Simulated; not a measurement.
Entries from a set of simulations; values are calculated unless marked as measured. Some values are withheld and marked by numbers in brackets.

```
! title: 3-layer alpha-Al2Se3 ferroelectric layer (AB) in a perpendicular field
! method: plane-wave DFT, PBE-D3(BJ), built-in PAW (set soft_1); PAW set soft_1 (and 1 further level or step)
! program: unnamed code
! settings of one run: cutoff 420 eV, 12×12×1 k-mesh, Fermi-Dirac occupations, smearing width 0.02585 eV, 3 layers, stack 3-layer alpha-Al2Se3 ferroelectric layer (AB), PAW set soft 1
! cost: 6 runs, 23 min in all on 4 threads of Arm Neoverse V1, shared host (the runs of this entry)
! notes: The program’s warnings: xc potential rough in thin density. There is no gap over 0.03 eV, with or without the field. Spin-orbit coupling is left out.
! gap without field: none
! work function, upper face: 6.39 eV
! step between the vacuum levels: [1]
! equivalent conductor thickness, atoms held: 27.1 Å
CELL_PARAMETERS angstrom
3.73771 0.00000 0.00000
-1.86885 3.23695 0.00000
0.00000 0.00000 43.07566
ATOMIC_POSITIONS crystal
Se 0.00000 0.00000 0.20893
Al 0.33333 0.66667 0.23523
Se 0.33333 0.66667 0.28907
Al 0.66667 0.33333 0.32505
Se 0.00000 0.00000 0.35389
Se 0.66667 0.33333 0.42807
Al 0.00000 0.00000 0.45420
Se 0.00000 0.00000 0.50813
Al 0.33333 0.66667 0.54400
Se 0.66667 0.33333 0.57287
Se 0.00000 0.00000 0.64578
Al 0.33333 0.66667 0.67193
Se 0.33333 0.66667 0.72589
Al 0.66667 0.33333 0.76201
Se 0.00000 0.00000 0.79107
```

Fill in the bracketed values.

[1] step between the vacuum levels (alpha-Al2Se3 ferroelectric layer 3 layers, AB): 3.38 eV. The two faces differ: the vacuum level above lies 3.38 eV higher than the one below.

[Logs are printed without paths, hosts, clocks, repeated set-up lines and the standing remarks that a program may print on its own settings, such as how far it seeks lower states.]

[Hosts, paths, dates, database ids (printed as entryN), source tags and the programs' standing remarks are cut or masked in the printed files.]

[Maps of the electrostatic potential energy from the program leave out the sawtooth potential of an applied field or a dipole correction, so their vacuum need not be flat; planar profiles and work functions include it.]
